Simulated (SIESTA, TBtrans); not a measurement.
# Green-function transport: butadienedithiolate between adatoms on two Ag(111) faces, 3 x 3 cell

Aim: how much does the transmission of butadienedithiolate between adatoms on two Ag(111) faces, 3 x 3 cell hang on the level of theory, and what does each level cost? The current runs along the third cell vector; the first and last atoms are layers of the leads.

Calculated with SIESTA 5.4.2 and TBtrans 5.4.2; PBE, numerical atomic orbitals (DZP), PseudoDojo norm-conserving files converted to PSML; other levels are named step by step, in the first sound run; inputs show where later runs differ.

**1. The structure**

The cell holds 84 atoms: 74 Ag, 2 S, 4 H and 4 C. Cell: a = 8.803 Å, b = 8.803 Å, c = 31.033 Å, α = 90.0°, β = 90.0°, γ = 60.0°. Regions: left electrode layer, 27 atoms (27 Ag); scattering region, 30 atoms (20 Ag, 2 S, 4 H and 4 C); right electrode layer, 27 atoms (27 Ag). The structure's axis is c.

Coordinates:

```xyz
84
Lattice="8.8035 0.0000 0.0000 4.4017 7.6240 0.0000 0.0000 0.0000 31.0325" Properties=species:S:1:pos:R:3 pbc="T T T"
Ag    0.0000    0.0000    1.1980
Ag    1.4672    2.5413    1.1980
Ag    2.9345    5.0827    1.1980
Ag    2.9345    0.0000    1.1980
Ag    4.4017    2.5413    1.1980
Ag    5.8690    5.0827    1.1980
Ag    5.8690    0.0000    1.1980
Ag    7.3362    2.5413    1.1980
Ag    8.8035    5.0827    1.1980
Ag    1.4672    0.8471    3.5940
Ag    2.9345    3.3885    3.5940
Ag    4.4017    5.9298    3.5940
Ag    4.4017    0.8471    3.5940
Ag    5.8690    3.3885    3.5940
Ag    7.3362    5.9298    3.5940
Ag    7.3362    0.8471    3.5940
Ag    8.8035    3.3885    3.5940
Ag   10.2707    5.9298    3.5940
Ag    2.9345    1.6942    5.9900
Ag    4.4017    4.2356    5.9900
Ag    5.8690    6.7769    5.9900
Ag    5.8690    1.6942    5.9900
Ag    7.3362    4.2356    5.9900
Ag    8.8035    6.7769    5.9900
Ag    8.8035    1.6942    5.9900
Ag   10.2707    4.2356    5.9900
Ag   11.7380    6.7769    5.9900
Ag    4.4017    2.5413    8.1464
S     3.1218    1.8023   10.0878
H     5.1191    2.9555   11.8032
C     3.2910    1.9000   11.8064
H     2.5002    1.4434   12.3950
C     4.3315    2.5008   12.4006
C     4.4720    2.5819   13.8399
H     6.3033    3.6393   13.8455
C     5.5125    3.1827   14.4341
H     3.6844    2.1272   14.4373
S     5.6817    3.2804   16.1527
Ag    4.4017    2.5413   18.0941
Ag    1.4672    0.8471   20.2505
Ag    2.9345    3.3885   20.2505
Ag    4.4017    5.9298   20.2505
Ag    4.4017    0.8471   20.2505
Ag    5.8690    3.3885   20.2505
Ag    7.3362    5.9298   20.2505
Ag    7.3362    0.8471   20.2505
Ag    8.8035    3.3885   20.2505
Ag   10.2707    5.9298   20.2505
Ag    2.9345    1.6942   22.6465
Ag    4.4017    4.2356   22.6465
Ag    5.8690    6.7769   22.6465
Ag    5.8690    1.6942   22.6465
Ag    7.3362    4.2356   22.6465
Ag    8.8035    6.7769   22.6465
Ag    8.8035    1.6942   22.6465
Ag   10.2707    4.2356   22.6465
Ag   11.7380    6.7769   22.6465
Ag    0.0000    0.0000   25.0425
Ag    1.4672    2.5413   25.0425
Ag    2.9345    5.0827   25.0425
Ag    2.9345    0.0000   25.0425
Ag    4.4017    2.5413   25.0425
Ag    5.8690    5.0827   25.0425
Ag    5.8690    0.0000   25.0425
Ag    7.3362    2.5413   25.0425
Ag    8.8035    5.0827   25.0425
Ag    1.4672    0.8471   27.4385
Ag    2.9345    3.3885   27.4385
Ag    4.4017    5.9298   27.4385
Ag    4.4017    0.8471   27.4385
Ag    5.8690    3.3885   27.4385
Ag    7.3362    5.9298   27.4385
Ag    7.3362    0.8471   27.4385
Ag    8.8035    3.3885   27.4385
Ag   10.2707    5.9298   27.4385
Ag    2.9345    1.6942   29.8345
Ag    4.4017    4.2356   29.8345
Ag    5.8690    6.7769   29.8345
Ag    5.8690    1.6942   29.8345
Ag    7.3362    4.2356   29.8345
Ag    8.8035    6.7769   29.8345
Ag    8.8035    1.6942   29.8345
Ag   10.2707    4.2356   29.8345
Ag   11.7380    6.7769   29.8345
```

**2. One principal layer of the lead**

The half-infinite leads enter through self-energies, which come from the Hamiltonian of one bulk principal layer. This run also gives the lead's Fermi level, to which the junction is matched.

ELEC.fdf

```
SystemLabel ELEC
NumberOfAtoms 27
NumberOfSpecies 4
%block ChemicalSpeciesLabel
  1 47 Ag
  2 16 S
  3 1 H
  4 6 C
%endblock ChemicalSpeciesLabel
LatticeConstant 1.0 Ang
%block LatticeVectors
  8.803479 0.000000 0.000000
  4.401740 7.624037 0.000000
  0.000000 0.000000 7.188011
%endblock LatticeVectors
AtomicCoordinatesFormat Ang
%block AtomicCoordinatesAndAtomicSpecies
  0.000000 0.000000 1.198002 1
  1.467247 2.541346 1.198002 1
  2.934493 5.082691 1.198002 1
  2.934493 0.000000 1.198002 1
  4.401740 2.541346 1.198002 1
  5.868986 5.082691 1.198002 1
  5.868986 0.000000 1.198002 1
  7.336233 2.541346 1.198002 1
  8.803479 5.082691 1.198002 1
  1.467247 0.847115 3.594005 1
  2.934493 3.388461 3.594005 1
  4.401740 5.929806 3.594005 1
  4.401740 0.847115 3.594005 1
  5.868986 3.388461 3.594005 1
  7.336233 5.929806 3.594005 1
  7.336233 0.847115 3.594005 1
  8.803479 3.388461 3.594005 1
  10.270726 5.929806 3.594005 1
  2.934493 1.694230 5.990009 1
  4.401740 4.235576 5.990009 1
  5.868986 6.776922 5.990009 1
  5.868986 1.694230 5.990009 1
  7.336233 4.235576 5.990009 1
  8.803479 6.776922 5.990009 1
  8.803479 1.694230 5.990009 1
  10.270726 4.235576 5.990009 1
  11.737973 6.776922 5.990009 1
%endblock AtomicCoordinatesAndAtomicSpecies
XC.Functional GGA
XC.Authors PBE
PAO.BasisSize DZP
PAO.EnergyShift 0.01 Ry
PAO.SplitNorm 0.15
Mesh.Cutoff 300 Ry
ElectronicTemperature 300 K
Spin non-polarized
MaxSCFIterations 200
SCF.MustConverge true
SCF.DM.Tolerance 0.0001
SCF.H.Tolerance 0.001 eV
SCF.Mixer.Method Pulay
SCF.Mixer.Weight 0.05
SCF.Mixer.History 10
WriteMullikenPop 1
%block kgrid.MonkhorstPack
  4 0 0 0.0
  0 4 0 0.0
  0 0 14 0.0
%endblock kgrid.MonkhorstPack
Diag.ParallelOverK true
TS.HS.Save true
TS.DE.Save true
```

Command:

```
$ OMP_NUM_THREADS=1 mpirun -n 8 siesta ELEC.fdf > dzp.lead.out
```

What it wrote:

```text
[set-up: chosen lines alone; mixer, timer, moment and ruler lines and repeats of a warning are left out throughout]
                           *  WELCOME TO SIESTA  *
reinit: Reading from file ELEC.fdf
reinit: System Label: ELEC
Semicore shell(s) with  8 electrons included in the valence for Ag
%block PAO.Basis                 # Define Basis set
# WARNING: This information might be incomplete!
Ag                    5                    # Species label, number of l-shells
 n=4   0   1                         # n, l, Nzeta
   2.481
   1.000
 n=5   0   2                         # n, l, Nzeta
   6.899      5.057
   1.000      1.000
 n=4   1   1                         # n, l, Nzeta
   2.799
   1.000
 n=5   1   1                         # n, l, Nzeta
   6.899
   1.000
 n=4   2   2                         # n, l, Nzeta
   4.369      2.859
   1.000      1.000
S                     2                    # Species label, number of l-shells
 n=3   0   2                         # n, l, Nzeta
   4.449      3.085
   1.000      1.000
 n=3   1   2 P   1                   # n, l, Nzeta, Polarization, NzetaPol
   5.501      3.851
   1.000      1.000
H                     1                    # Species label, number of l-shells
 n=1   0   2 P   1                   # n, l, Nzeta, Polarization, NzetaPol
   5.233      3.529
   1.000      1.000
C                     2                    # Species label, number of l-shells
 n=2   0   2                         # n, l, Nzeta
   4.484      3.048
   1.000      1.000
 n=2   1   2 P   1                   # n, l, Nzeta, Polarization, NzetaPol
   5.436      3.692
   1.000      1.000
%endblock PAO.Basis
siesta: System type = bulk
initatomlists: Number of atoms, orbitals, and projectors:     27   513   486
redata: Spin configuration                          = none
redata: Mesh Cutoff                                 =   300.0000 Ry
redata: Max. number of SCF Iter                     =      200
Total number of electrons:   513.000000
siesta: k-grid: Number of k-points = 124
Attempting to read DM from file... Failed...
InitMesh: MESH = 80 x 80 x 80 = 512000
InitMesh: Mesh cutoff (required, used) =   300.000   304.307 Ry
[...]
iscf     Eharris(eV)        E_KS(eV)     FreeEng(eV)     dDmax    Ef(eV) dHmax(eV)
   scf:    1  -113490.565876  -113745.618441  -113745.649436  1.348022 -0.297098 13.178174
   scf:    2  -113805.697557  -113776.402149  -113776.429177  0.179112 -0.591926 11.364503
   scf:    3  -113899.575203  -113862.555756  -113862.575995  0.856487 -1.971207  0.553340
   scf:    4  -113860.385914  -113861.917161  -113861.936145  0.086342 -2.135442  0.998145
   scf:    5  -113863.091013  -113862.679631  -113862.700106  0.110017 -2.174027  0.153394
   scf:    6  -113862.673598  -113862.686044  -113862.706697  0.010924 -2.133110  0.087579
   scf:    7  -113862.690195  -113862.688204  -113862.708832  0.001418 -2.135108  0.066568
   scf:    8  -113862.689051  -113862.688632  -113862.709253  0.000418 -2.135389  0.061892
   scf:    9  -113862.692568  -113862.691310  -113862.711845  0.004404 -2.140502  0.002540
   scf:   10  -113862.691324  -113862.691318  -113862.711850  0.000179 -2.140707  0.000119
mix: Pulay -- inversion failed, > SVD [rank/size] 3 / 9
   scf:   11  -113862.691318  -113862.691318  -113862.711850  0.000005 -2.140725  0.000019
SCF Convergence by DM+H criterion
max |DM_out - DM_in|         :     0.0000050217
max |H_out - H_in|      (eV) :     0.0000186495
SCF cycle converged after 11 iterations
[...]
siesta: E_KS(eV) =          -113862.6913
[...]
Max    0.004769    constrained
[...]
siesta: Final energy (eV):
siesta:  Band Struct. =  -16264.605405
siesta:       Kinetic =   38908.231172
siesta:       Hartree =   26826.375182
siesta:         Edftu =       0.000000
siesta:       Eso     =       0.000000
siesta:    Ext. field =       0.000000
siesta:         Exch. =  -16076.765568
siesta:         Corr. =    -930.700425
siesta:     Bulk bias =       0.000000
siesta:   Exch.-corr. =  -17007.465993
siesta:  Ion-electron =  -94591.328539
siesta:       Ion-ion =  -67998.503141
siesta:       Ekinion =       0.000000
siesta: D3 dispersion =       0.000000
siesta:         Total = -113862.691318
siesta:         Fermi =      -2.140725
[...]
WARNING: BASIS_ENTHALPY and BASIS_HARRIS_ENTHALPY files are deprecated. They will be removed in future releases.
[...]
Mulliken Atomic Populations:
Atom #   charge [q] valence [e]  Species
     1    -0.000019   19.000019  Ag
     2    -0.000020   19.000020  Ag
     3    -0.000020   19.000020  Ag
     4    -0.000020   19.000020  Ag
     5     0.000093   18.999907  Ag
     6    -0.000020   19.000020  Ag
     7    -0.000020   19.000020  Ag
     8    -0.000020   19.000020  Ag
     9     0.000125   18.999875  Ag
    10    -0.000255   19.000255  Ag
    11     0.000175   18.999825  Ag
    12    -0.000256   19.000256  Ag
    13     0.000175   18.999825  Ag
    14     0.000175   18.999825  Ag
    15     0.000074   18.999926  Ag
    16    -0.000255   19.000255  Ag
    17     0.000074   18.999926  Ag
    18     0.000074   18.999926  Ag
    19     0.000028   18.999972  Ag
    20     0.000028   18.999972  Ag
    21    -0.000067   19.000067  Ag
    22     0.000028   18.999972  Ag
    23     0.000018   18.999982  Ag
    24     0.000018   18.999982  Ag
    25    -0.000067   19.000067  Ag
    26     0.000019   18.999981  Ag
    27    -0.000066   19.000066  Ag
--------------------
 Total     0.000000
[...]
Job completed
Job completed
```

The job ended after 1.9 min (8 MPI ranks of Intel Xeon at 2.70GHz, shared host; peak memory 2.1 GiB).

Numbers from this step:

```
free energy                                    : -113862.7119 eV
Fermi energy                                   : -2.141 eV
orbitals                                       : 513
largest coupling past the next principal layer : 0 eV
```

SIESTA lists orbital radii in bohr. The longest on the lead's atoms, 6.90 bohr, is 3.65 Å, so two such orbitals overlap up to 7.30 Å; the nearest atoms of layers two apart are 9.73 Å apart. The projectors of the pseudopotentials let the Hamiltonian reach a little farther than the overlap.

The open system couples each principal layer to its neighbours alone. The stored Hamiltonian has no element past the next layer.

[end of part 1 of 3]

[Logs are printed without paths, hosts, clocks, repeated set-up lines and the standing remarks that a program may print on its own settings, such as how far it seeks lower states.]

[Hosts, paths, dates, database ids (printed as entryN), source tags and the programs' standing remarks are cut or masked in the printed files.]

[The hand estimate by Mott's formula is printed only where it lies within 25 % of the full integral.]
